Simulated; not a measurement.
# Quasiparticle gap of MoTe2/MoTe2 (multilayer of trigonal-prismatic sheets)

Wanted: the gap of MoTe2/MoTe2 (multilayer of trigonal-prismatic sheets) with a many-body correction, and the time that it takes.

Calculated with an electronic-structure code; PBEsol, then G0W0 on it, plane waves, PAW.

### 1. The starting structure

The cell holds 6 atoms: 2 Mo and 4 Te. Its edges and angles: a = 3.550 Å, b = 3.550 Å, c = 48.300 Å, α = 90.0°, β = 90.0°, γ = 120.0°. Regions: layer 1 (MoTe2), 3 atoms (1 Mo and 2 Te); layer 2 (MoTe2), 3 atoms (1 Mo and 2 Te). Vacuum lies along c.

The start is a generated structure, not a measured one. At the settings of the band run the largest force is still 0.11 eV/Å. Spin-orbit coupling is left out unless a step names it. The default PAW set here is soft_2. Its files were made with PBE. The Coulomb interaction is cut off across the vacuum.

### 2. Relaxation

The structure is relaxed first.

This step: DFT, PBEsol-D3(BJ), plane waves, PAW.

The input, input.yaml:

```yaml
crystal:
  lattice:
    - [3.55, 0.0, 0.0]
    - [-1.775, 3.0743901834, 0.0]
    - [0.0, 0.0, 48.3]
  atoms:
    - { symbol: Mo, position: [0.3333333333, 0.6666666667, 0.4283643893] }
    - { symbol: Te, position: [0.6666666667, 0.3333333333, 0.4658385093] }
    - { symbol: Te, position: [0.6666666667, 0.3333333333, 0.3908902692] }
    - { symbol: Mo, position: [0.6666666667, 0.3333333333, 0.5716356107] }
    - { symbol: Te, position: [0.3333333333, 0.6666666667, 0.6091097308] }
    - { symbol: Te, position: [0.3333333333, 0.6666666667, 0.5341614907] }
  periodic: [true, true, false]
kpoints:
  mp_grid: { grid: [9, 9, 1] }
hamiltonian:
  xc: pbesol
  dispersion: d3bj
scf:
  occupations: { method: fermi_dirac, width: 0.02 }
relax:
  f_tol: 0.01
  max_steps: 100
  cell: {}
```

Started as:

```
$ dft run input.yaml --threads 3 --pin off --max-ram 92160MiB --backend cuda --events-out ev --progress --plain --runs-dir out --devices 1 --max-vram 13GiB
```

Numbers of over 12 decimals in the logs are rounded to 6 here.

What it wrote:

```text
GPUs: using 1 of 1 available (devices: 1).
Engine: dft, x86_64-unknown-linux-gnu
Pseudopotentials: kind: paw
Pseudopotential: Mo, paw, valence charge 14, recommended cutoff 420 eV (normal), Mo.paw
Pseudopotential: Te, paw, valence charge 16, recommended cutoff 420 eV (normal), Te.paw
Functional definition: PBEsol
  exchange = pbesol_x
  correlation = pbesol_c
device memory: the entry about to start is reckoned to put 4.8 GiB on a device that reports 42.1 GiB free (of which the cap on the GPU budget leaves the run 13.0 GiB)
GPU FFT provider: cuFFT
GPU libraries: cuBLAS 13.8.2, cuFFT 12.4.0, cuSOLVER 12.3.4
Crystal: 6 atoms, lattice volume = 527.150 Å³
Basis set: ecut = 420 eV, 10187 PW (Γ), exchange–correlation on 48×48×648 points (8 copies of the dense FFT grid, shifted against one another)
Bands: 56, of which v1, the nominal top of the filled ones, is band 46 counted from 1 (45 counted from 0)
Symmetry: 12 space group operations
Space group: P-3m1 (ITA 164), of the structure as read, at distance tolerance 8.1e-5 Å
k-points: 12 of 81
Non-local potential: Mo, projectors of the file, l = 0: 3, l = 1: 2, l = 2: 2, l = 3: 1
Non-local potential: Te, projectors of the file, l = 0: 2, l = 1: 2, l = 2: 2, l = 3: 2
PAW form: soft (Blöchl's): semilocal exchange-correlation on the pseudo side does not see the compensation charge
PAW frozen core: Mo, regenerated for the run's functional, and the local potential with it (the file was generated under x = pbe(κ = 0.804, μ = 0.219515), c = pbe(β = 0.066725))
PAW frozen core: Te, regenerated for the run's functional, and the local potential with it (the file was generated under x = pbe(κ = 0.804, μ = 0.219515), c = pbe(β = 0.066725))
PAW one-centre angular grid: Mo, 590 points (default); XC on 64 Gauss nodes
PAW one-centre angular grid: Te, 590 points (default); XC on 64 Gauss nodes
Initial density: superposition of atomic densities (neutral atoms: chi_scale 0, normalization atom), corrected by the library's trained network
Initial wavefunctions: pseudopotential atomic-orbital guess
GPU buffer pool allocated for 186624 grid points (all kernels)
GPU transforms: local potential and band sums: pruned to the plane-wave sphere, on 24×24×324
Functional: x = pbesol(κ = 0.804, μ = 0.123457), c = pbesol(β = 0.046)
SCF iter   1: F=—  HF=-37405.102136 eV  |F-HF|=—  |Δ(HF+E_count)|=         —  Δρ=3.05e-3  dr2=1.01e-1  ethr=1.77e-3  ⟨swp⟩=18.2  Hψ=4500  notcnv=0
preconditioner: auto → Resta (q_TF=auto, 2.040 Å⁻¹)  ε∞=2.8  [insulator: Δε(μ)=0.888 eV  Ē_g=7.239 eV  σ=0.020 eV  W_gap=1.00  n_scr=30 (ndim 8)  ℏωp=9.7 eV  f_vac=0.700  D(μ)=0.00/eV (n_scr^D=0)  ε∞_Penn≈2.8  vacuum switching on, ρ_ref=3.8e-3 e/Å³]
SCF iter   2: F=—  HF=-37405.112875 eV  |F-HF|=—  |Δ(HF+E_count)|=   1.07e-2  Δρ=2.30e-3  dr2=2.00e-1  ethr=1.09e-4  ⟨swp⟩=4.4  Hψ=1469  notcnv=0  defer=36
SCF iter   3: F=—  HF=-37405.098610 eV  |F-HF|=—  |Δ(HF+E_count)|=   1.43e-2  Δρ=1.13e-3  dr2=6.97e-3  ethr=1.09e-4  ⟨swp⟩=3.7  Hψ=1030  notcnv=0  defer=36
SCF iter   4: F=—  HF=-37405.100499 eV  |F-HF|=—  |Δ(HF+E_count)|=   1.89e-3  Δρ=2.97e-4  dr2=1.26e-3  ethr=7.57e-6  ⟨swp⟩=3.2  Hψ=1148  notcnv=0  defer=36
SCF iter   5: F=—  HF=-37405.100634 eV  |F-HF|=—  |Δ(HF+E_count)|=   1.35e-4  Δρ=1.95e-4  dr2=6.05e-4  ethr=1.37e-6  ⟨swp⟩=3.1  Hψ=995  notcnv=0  defer=36
SCF iter   6: F=—  HF=-37405.100276 eV  |F-HF|=—  |Δ(HF+E_count)|=   3.58e-4  Δρ=7.60e-5  dr2=8.46e-5  ethr=6.58e-7  ⟨swp⟩=2.1  Hψ=825  notcnv=0  defer=36
SCF iter   7: F=—  HF=-37405.101166 eV  |F-HF|=—  |Δ(HF+E_count)|=   8.91e-4  Δρ=2.64e-5  dr2=1.18e-5  ethr=9.20e-8  ⟨swp⟩=2.1  Hψ=924  notcnv=0  defer=36
SCF iter   8: F=—  HF=-37405.101168 eV  |F-HF|=—  |Δ(HF+E_count)|=   1.26e-6  Δρ=4.85e-6  dr2=2.43e-7  ethr=1.28e-8  ⟨swp⟩=3.1  Hψ=959  notcnv=0  defer=36
SCF iter   9: F=-37405.101168 eV  HF=-37405.101168 eV  |F-HF|=2.03e-8  |Δ(HF+E_count)|=   2.15e-7  Δρ=1.45e-6  dr2=1.55e-8  ethr=1.09e-10  ⟨swp⟩=7.2  Hψ=2940  notcnv=0
SCF 1 converged in 9 iterations: F = -37405.101168 eV  dr2 = 1.55e-8
  greatest PAW one-centre occupation: 0.999 electrons in one spin orbital (limit 2), on the Mo atom at site 3 (counted from 0), in its partial waves of l = 0
relax step   1: F+E_penalty+E_count = -37405.10116798 eV  Δ(F+E_penalty+E_count) = +0.000e0 eV  max|allowed force component| = 5.065e-1 eV/Å  Δτ_max = 0.0000 Å  P = -8.624 N/m  Ω = 527.150 Å³  fix = [c, alpha, beta]  reactions: c -0.000 N/m  (9 SCF iters, dr2 threshold 1.00e-7 eV, accepted)
[...]
relax step   2: F+E_penalty+E_count = -37405.19998503 eV  Δ(F+E_penalty+E_count) = -9.882e-2 eV  max|allowed force component| = 9.234e-1 eV/Å  Δτ_max = 0.1952 Å  P = +7.343 N/m  Ω = 480.819 Å³  energy of the carried Pulay correction = +2.538e-3 eV  fix = [c, alpha, beta]  reactions: c +0.000 N/m  (9 SCF iters, dr2 threshold 6.00e-7 eV, accepted)
[...]
relax step   3: F+E_penalty+E_count = -37405.26868815 eV  Δ(F+E_penalty+E_count) = -6.870e-2 eV  max|allowed force component| = 5.452e-1 eV/Å  Δτ_max = 0.1191 Å  P = -1.127 N/m  Ω = 496.355 Å³  energy of the carried Pulay correction = +1.661e-3 eV  fix = [c, alpha, beta]  reactions: c -0.000 N/m  (8 SCF iters, dr2 threshold 6.00e-7 eV, accepted)
[...]
relax step   4: F+E_penalty+E_count = -37405.31875253 eV  Δ(F+E_penalty+E_count) = -5.006e-2 eV  max|allowed force component| = 2.278e-2 eV/Å  Δτ_max = 0.1084 Å  P = +0.313 N/m  Ω = 493.628 Å³  energy of the carried Pulay correction = +1.813e-3 eV  fix = [c, alpha, beta]  reactions: c +0.000 N/m  (8 SCF iters, dr2 threshold 6.00e-7 eV, accepted)
[...]
relax step   5: F+E_penalty+E_count = -37405.31947927 eV  Δ(F+E_penalty+E_count) = -7.267e-4 eV  max|allowed force component| = 1.243e-2 eV/Å  Δτ_max = 0.0119 Å  P = -0.024 N/m  Ω = 494.986 Å³  energy of the carried Pulay correction = +1.737e-3 eV  fix = [c, alpha, beta]  reactions: c -0.000 N/m  (7 SCF iters, dr2 threshold 5.82e-8 eV, accepted)
[...]
relax step   6: F+E_penalty+E_count = -37405.31956440 eV  Δ(F+E_penalty+E_count) = -8.513e-5 eV  max|allowed force component| = 7.672e-3 eV/Å  Δτ_max = 0.0085 Å  P = -0.010 N/m  Ω = 494.634 Å³  energy of the carried Pulay correction = +1.757e-3 eV  fix = [c, alpha, beta]  reactions: c -0.000 N/m  (8 SCF iters, dr2 threshold 9.66e-9 eV, accepted)
[...]
relax step   7: F+E_penalty+E_count = -37405.31776442 eV  Δ(F+E_penalty+E_count) = +1.800e-3 eV  max|allowed force component| = 7.543e-3 eV/Å  Δτ_max = 0.0000 Å  P = -0.011 N/m  Ω = 494.634 Å³  fix = [c, alpha, beta]  reactions: c -0.000 N/m  stress off target by 1.09e-2 N/m on what of the cell is left free  SCF on the basis re-selected at this cell (its energy is not comparable with the rows above)  (8 SCF iters)
basis re-selected at this cell: Δ(F+E_penalty+E_count) = +1.800e-3 eV, ΔP = -0.001 N/m vs the last step (what re-selecting the basis moved, of the pressure what is left beyond the Pulay correction that the steps carried, after the strain that the cell walked since its last selection, with what the two solves' SCF thresholds leave and, on support functions, any second-order correction that the steps lacked; it is no m [...]
SCF converged after 8 iterations
Free energy (F): -37405.317764 eV
Harris-Foulkes:  -37405.317764 eV  (|F-HF|=4.66e-10)
Internal energy: -37405.317764 eV  (E = F + TS)
E sigma→0 (E₀):  -37405.317764 eV
Fermi energy:    -4.235187 eV
--- Per-component energies (eV) ---
  E_band       = -2725.485116
  E_kinetic    = 1615.984582
  E_local      = -590972.236468  (includes V_loc(G=0)·N_el)
  E_nonlocal   = -938.909365
  E_hartree    = 295131.802513
  E_xc         = -862.723458
  E_vxc        = -879.513677  (∫ρ·V_xc dr)
  E_paw        = -24628.893422  (= ΣΔE_a)
  E_vpaw       = -1814.413992  (= ΣTr[D̂ρ^β])
  E_aug_tail   = -0.000649  (compensation charges beyond the density's cutoff)
  E_ewald      = 283250.496258
  E_disp       = -2.755614  (pairwise vdW)
  E_core_change = 1.917859  (= ΣΔE_core)
  E_smearing   = -0.000000  (= −TS)
  E_closure    = 0.000000  (closes the sum)
  Σ components = -37405.317764   (vs F -37405.317764, Δ=0.00e0)
--- Forces (eV/Å), atoms counted from 1 ---
  atom   1  Mo     0.00000000     0.00000000     0.00182325
  atom   2  Te    -0.00000000     0.00000000    -0.00754343
  atom   3  Te    -0.00000000    -0.00000000     0.00683770
  atom   4  Mo    -0.00000000    -0.00000000    -0.00182325
  atom   5  Te     0.00000000     0.00000000    -0.00683770
  atom   6  Te     0.00000000     0.00000000     0.00754343
  max |Σ_I F_I| component: 6.94e-18 eV/Å
--- 2D stress c σ (N/m, compression-positive) ---
       -0.010858       0.000000      -0.000000
        0.000000      -0.010858       0.000000
       -0.000000       0.000000      -0.000000
  P = ½ c Tr σ = -0.0109 N/m
--- Band table (eV; the first three rows and the last of 12) ---
  k-point 0: bands = [... 42 lower, -5.6624, -5.6298, -5.6298, -4.5859, -1.6035 (-1.6035°), -1.6035 (-1.6035°), -1.4202 (-1.4202°), -1.4202 (-1.4202°), ... 6 higher]
  k-point 1: bands = [... 42 lower, -5.8119, -5.6153, -5.5906, -4.7122, -2.2116, -2.1399, -2.1059, -1.9997, ... 6 higher]
  k-point 2: bands = [... 42 lower, -5.8560, -5.8554, -5.7765, -5.4845, -3.2694, -3.0334, -2.6121, -2.5302, ... 6 higher]
  k-point 11: bands = [... 42 lower, -6.7034, -6.7034, -5.0416, -4.8118, -3.5490, -3.5490, -3.5220, -2.7947, ... 6 higher]
  ° read free of the cell's end (the report's vacuum.weakly_bound_levels)
--- Relaxed structure (6 steps of the walk, 6 accepted, 1 SCFs on fresh bases) ---
  F+E_penalty+E_count = -37405.31776442 eV   max|allowed force component| = 7.543e-3 eV/Å   (the final SCF, on the basis selected at the relaxed cell)
  cell:  # Å, volume = 494.6340 Å³
    - [3.438770, 0.0, 0]
    - [-1.719385, 2.978062, 0]
    - [0, 0, 48.3]
  atoms:
    - { symbol: Mo, position: [0.333333, 0.666667, 0.430930] }
    - { symbol: Te, position: [0.666667, 0.333333, 0.468584] }
    - { symbol: Te, position: [0.666667, 0.333333, 0.393357] }
    - { symbol: Mo, position: [0.666667, 0.333333, 0.569070] }
    - { symbol: Te, position: [0.333333, 0.666667, 0.606643] }
    - { symbol: Te, position: [0.333333, 0.666667, 0.531416] }
```

The job ended after 31 s (1 × NVIDIA H100 80GB HBM3 (shared by 6 runs) with 3 threads of AMD EPYC 7R13 (Zen 3), shared host; peak memory 1.1 GiB; 51 s of CPU time).

Step by step:

| step | energy less that of the first step (eV) | largest force component (eV/Å) | volume (Å³) |
| --- | --- | --- | --- |
| 1 | 0.0000 | 0.5065 | 527.15 |
| 2 | -0.0988 | 0.9234 | 480.82 |
| 3 | -0.1675 | 0.5452 | 496.35 |
| 4 | -0.2176 | 0.0228 | 493.63 |
| 5 | -0.2183 | 0.0124 | 494.99 |
| 6 | -0.2184 | 0.0077 | 494.63 |
| 7* | -0.2166 | 0.0075 | 494.63 |

Relaxation steps marked * repeat the geometry before them on a plane-wave basis chosen anew for their cell, so energy and pressure can jump there.

Forces are held to the 12 operations that the run works with; a distortion that breaks them can't arise in this run.

| cell as run | before | after | change |
| --- | --- | --- | --- |
| a (Å) | 3.550 | 3.439 | -3.1 % |
| b (Å) | 3.550 | 3.439 | -3.1 % |

The atoms that moved most (Å, along periodic axes as changes of fractional coordinates times the final cell, across vacuum about the mean position):

| atom | dx | dy | dz | length |
| --- | --- | --- | --- | --- |
| Te6 | 0.000 | 0.000 | -0.133 | 0.133 |
| Te2 | 0.000 | 0.000 | 0.133 | 0.133 |
| Mo1 | 0.000 | 0.000 | 0.124 | 0.124 |
| Mo4 | 0.000 | 0.000 | -0.124 | 0.124 |
| Te3 | 0.000 | 0.000 | 0.119 | 0.119 |
| Te5 | 0.000 | 0.000 | -0.119 | 0.119 |

Final coordinates:

```xyz
6
Lattice="3.4388 0.0000 0.0000 -1.7194 2.9781 0.0000 0.0000 0.0000 48.3000" Properties=species:S:1:pos:R:3
Mo    0.0000    1.9854   20.8139
Te    1.7194    0.9927   22.6326
Te    1.7194    0.9927   18.9991
Mo    1.7194    0.9927   27.4861
Te    0.0000    1.9854   29.3009
Te    0.0000    1.9854   25.6674
```

The program's warnings for this run: band table not solved further.

### 3. Bands along the symmetry lines

Levels along a band path and on the mesh show where this functional puts the band edges.

This step: DFT, PBEsol, plane waves, PAW.

The cell differs from the one that the last finished run ended in (c 48.300 → 43.800 Å).

The input, input.yaml:

```yaml
crystal:
  lattice:
    - [3.4387698212, 0.0, 0.0]
    - [-1.7193849106, 2.9780620229, 0.0]
    - [0.0, 0.0, 43.8]
  atoms:
    - { symbol: Mo, position: [0.3333333333, 0.6666666667, 0.4238334462] }
    - { symbol: Te, position: [0.6666666667, 0.3333333333, 0.4653560059] }
    - { symbol: Te, position: [0.6666666667, 0.3333333333, 0.3824001195] }
    - { symbol: Mo, position: [0.6666666667, 0.3333333333, 0.5761665538] }
    - { symbol: Te, position: [0.3333333333, 0.6666666667, 0.6175998805] }
    - { symbol: Te, position: [0.3333333333, 0.6666666667, 0.5346439941] }
  periodic: [true, true, false]
kpoints:
  mp_grid: { grid: [6, 6, 1] }
  band_path:
    path:
      - [0, 0, 0]
      - [0.5, 0, 0]
      - [0.3333333333333, 0.3333333333333, 0]
      - [0, 0, 0]
    npoints: 10
hamiltonian:
  xc: pbesol
scf:
  occupations: { method: fermi_dirac, width: 0.02 }
  n_extra_bands: 6
output:
  eigenvalues: true
  forces: true
  stress: true
  write_density: true
  write_potential: true
  elf: true
  volumetric_format: npy
```

What it wrote:

```text
[...]
GPUs: using 1 of 1 available (devices: 1).
[...]
GPU FFT provider: cuFFT
GPU libraries: cuBLAS 13.8.2, cuFFT 12.4.0, cuSOLVER 12.3.4
Crystal: 6 atoms, lattice volume = 448.550 Å³
Basis set: ecut = 420 eV, 8715 PW (Γ), exchange–correlation on 48×48×600 points (8 copies of the dense FFT grid, shifted against one another)
Bands: 52, of which v1, the nominal top of the filled ones, is band 46 counted from 1 (45 counted from 0)
Symmetry: 12 space group operations
[...]
k-points: 7 of 36
[...]
GPU buffer pool allocated for 172800 grid points (all kernels)
[...]
SCF iter   1: F=—  HF=-37402.564171 eV  |F-HF|=—  |Δ(HF+E_count)|=         —  Δρ=3.48e-3  dr2=1.16e-1  ethr=1.77e-3  ⟨swp⟩=15.6  Hψ=2254  notcnv=0
[...]
SCF iter   9: F=-37402.561578 eV  HF=-37402.561578 eV  |F-HF|=3.32e-8  |Δ(HF+E_count)|=   2.96e-7  Δρ=1.72e-6  dr2=3.06e-8  ethr=1.09e-10  ⟨swp⟩=24.3  Hψ=3767  notcnv=0
SCF 1 converged in 9 iterations: F = -37402.561578 eV  dr2 = 3.06e-8
[...]
NSCF: frozen V_eff on 31 k-points
WARN: The output density's exchange-correlation potential varies sharply where the density is thin. Do not read a vacuum level from v_tot or v_xc, or from such a field of the output density. On a cell that repeats whose density bears no net charge and no dipole along the vacuum's axis use v_es (v_loc + v_h of the components); under efield.dipole_correction with no amplitude use v_es + v_field, which holds any externa [...]
SCF converged after 9 iterations
Free energy (F): -37402.561578 eV
[...]
Internal energy: -37402.561578 eV  (E = F + TS)
E sigma→0 (E₀):  -37402.561578 eV
Fermi energy:    -4.227087 eV
[...]
--- Forces (eV/Å), atoms counted from 1 ---
  atom   1  Mo     0.00000000    -0.00000000    -0.08273944
  atom   2  Te    -0.00000000     0.00000000    -0.04817422
  atom   3  Te    -0.00000000     0.00000000    -0.11179825
  atom   4  Mo     0.00000000     0.00000000     0.08273944
  atom   5  Te     0.00000000    -0.00000000     0.11179825
  atom   6  Te     0.00000000    -0.00000000     0.04817422
  max |Σ_I F_I| component: 1.62e-17 eV/Å
--- 2D stress c σ (N/m, compression-positive) ---
        4.482791       0.000000       0.000000
        0.000000       4.482791       0.000000
        0.000000       0.000000       0.000000
  P = ½ c Tr σ = 4.4828 N/m
--- Band table (eV; the first three rows and the last of 7) ---
  k-point 0: bands = [... 42 lower, -5.6624, -5.6298, -5.6298, -4.5862, -1.6033 (-1.6033°), -1.6033 (-1.6033°), -1.4203, -1.4203, ... 2 higher]
  k-point 1: bands = [... 42 lower, -5.9248, -5.6853, -5.6583, -5.0466, -2.7788, -2.6605, -2.4692, -2.3274, ... 2 higher]
  k-point 2: bands = [... 42 lower, -6.0459, -5.8763, -5.4414, -5.3011, -3.4854, -3.1621, -3.0710, -2.8464, ... 2 higher]
  k-point 6: bands = [... 42 lower, -6.7033, -6.7033, -5.0393, -4.8095, -3.5489, -3.5489, -3.5218, -2.7946, ... 2 higher]
  ° read free of the cell's end (the report's vacuum.weakly_bound_levels)
```

The job ended after 18 s (1 × NVIDIA H100 80GB HBM3 (shared by 6 runs) with 3 threads; peak memory 1.1 GiB).

The column dr2 measures how far the density is from self-consistency, as an energy; F and HF (Harris–Foulkes) agree once it is small.

Numbers from this step:

```yaml
filled_bands: 46
gap: 0.6481 eV
valence_top_at: Γ
conduction_bottom_at: k = (0.200, 0.200, 0.000)
least_direct_gap: 1.261 eV
cell_height: 43.8 Å
thickness_between_outer_atoms: 10.30 Å
ionisation_potential_top_face: 4.586 eV
electron_affinity_top_face: 3.938 eV
```

Over mesh and path the gap is 0.648 eV, from k = Γ to k = (0.200, 0.200, 0.000). The least direct gap found is 1.261 eV, at k = (0.333, 0.333, 0.000). On the 6×6×1 mesh alone the same run gives 0.754 eV, so that mesh misses an edge of PBEsol: 0.754 − 0.648 = +0.106 eV. The program's warnings for this run: xc potential rough in thin density.

Electronic bands along the path, in eV, zero at the top of the highest nominally filled band:

| point | band 43 | band 44 | band 45 | band 46 | band 47 | band 48 | band 49 | band 50 |
| --- | --- | --- | --- | --- | --- | --- | --- | --- |
| Γ | -1.08 | -1.04 | -1.04 | 0.00 | 2.98 | 2.98 | 3.17 | 3.17 |
| halfway | -1.27 | -1.20 | -1.13 | -1.08 | 1.17 | 1.46 | 1.89 | 2.00 |
| M | -1.18 | -1.16 | -0.56 | -0.27 | 1.34 | 1.38 | 1.48 | 1.77 |
| halfway | -2.21 | -1.93 | -0.61 | -0.39 | 1.24 | 1.36 | 1.67 | 1.92 |
| K | -2.12 | -2.12 | -0.45 | -0.22 | 1.04 | 1.04 | 1.06 | 1.79 |
| halfway | -1.21 | -1.16 | -0.90 | -0.74 | 0.75 | 1.23 | 1.60 | 1.70 |
| Γ | -1.08 | -1.04 | -1.04 | 0.00 | 2.98 | 2.98 | 3.17 | 3.17 |

ELF in the ca plane at fractional y = 0.333, with atoms of Te and Mo within 0.2 Å of it. It is the smooth field of the valence electrons, not physical close to the nuclei.

Ten even steps from '0' (0.00) to '9' (0.85), each cell a mean:
```
00000000000002478865566422465556741245664345
00000000000024799741145523553125772012433688
00000000000136899620024423441002783001223764
00000000000025899730025523542003772012323776
00000000000013689764356422564346761124543477
00000000000001257766665322366666621366665322
00000000000000011334442222224443212676566432
00000000000000000123331133123321103676556543
00000000000000124565664222246655412566666322
```
Columns run along c (16.0 Å, from fractional 0.22 to 0.59 of the cell), rows up along a (3.4 Å). Atoms in or near the plane, at fractional coordinates: Te at (0.47, 0.67), Te at (0.38, 0.67), Mo at (0.58, 0.67).

Electrostatic potential energy in the ca plane at fractional y = 0.333, with atoms of Te and Mo within 0.2 Å of it. With pseudopotentials it is smooth inside the atoms' cores, unlike the true potential.

Ten even steps from '0' (-31 eV) to '9' (11 eV), each cell a mean:
```
77777777777777776521125555552113567666555311
77777777777777776248733566524873367766664000
77777777777777775279962566517996256777662000
77777777777777775269952566516995266776663000
77777777777777776424314666531432467766665100
77777777777777776643345555554334667665555543
77777777777777777666666534566666676653245666
77777777777777777766665433466666776653235666
77777777777777777655555544565556677654455655
```
Columns run along c (16.0 Å, from fractional 0.22 to 0.59 of the cell; values clipped at the 3rd and 97th percentile), rows up along a (3.4 Å). Atoms in or near the plane, at fractional coordinates: Te at (0.47, 0.67), Te at (0.38, 0.67), Mo at (0.58, 0.67).

(Continued in part 2 of 2.)

[Paths, hosts, dates, memory and timing lines, banners, echoed tables and standing remarks are left out of the program output.]

[Logs are printed without paths, hosts, clocks, repeated set-up lines and the standing remarks that a program may print on its own settings, such as how far it seeks lower states.]

[Runs of the session that timed out or met a known fault of the program may be left out.]

[Cells called generated may have been cut or substituted from an entry of the Crystallography Open Database or the Materials Project.]

[Hosts, paths, dates, database ids (printed as entryN), source tags and the programs' standing remarks are cut or masked in the printed files.]
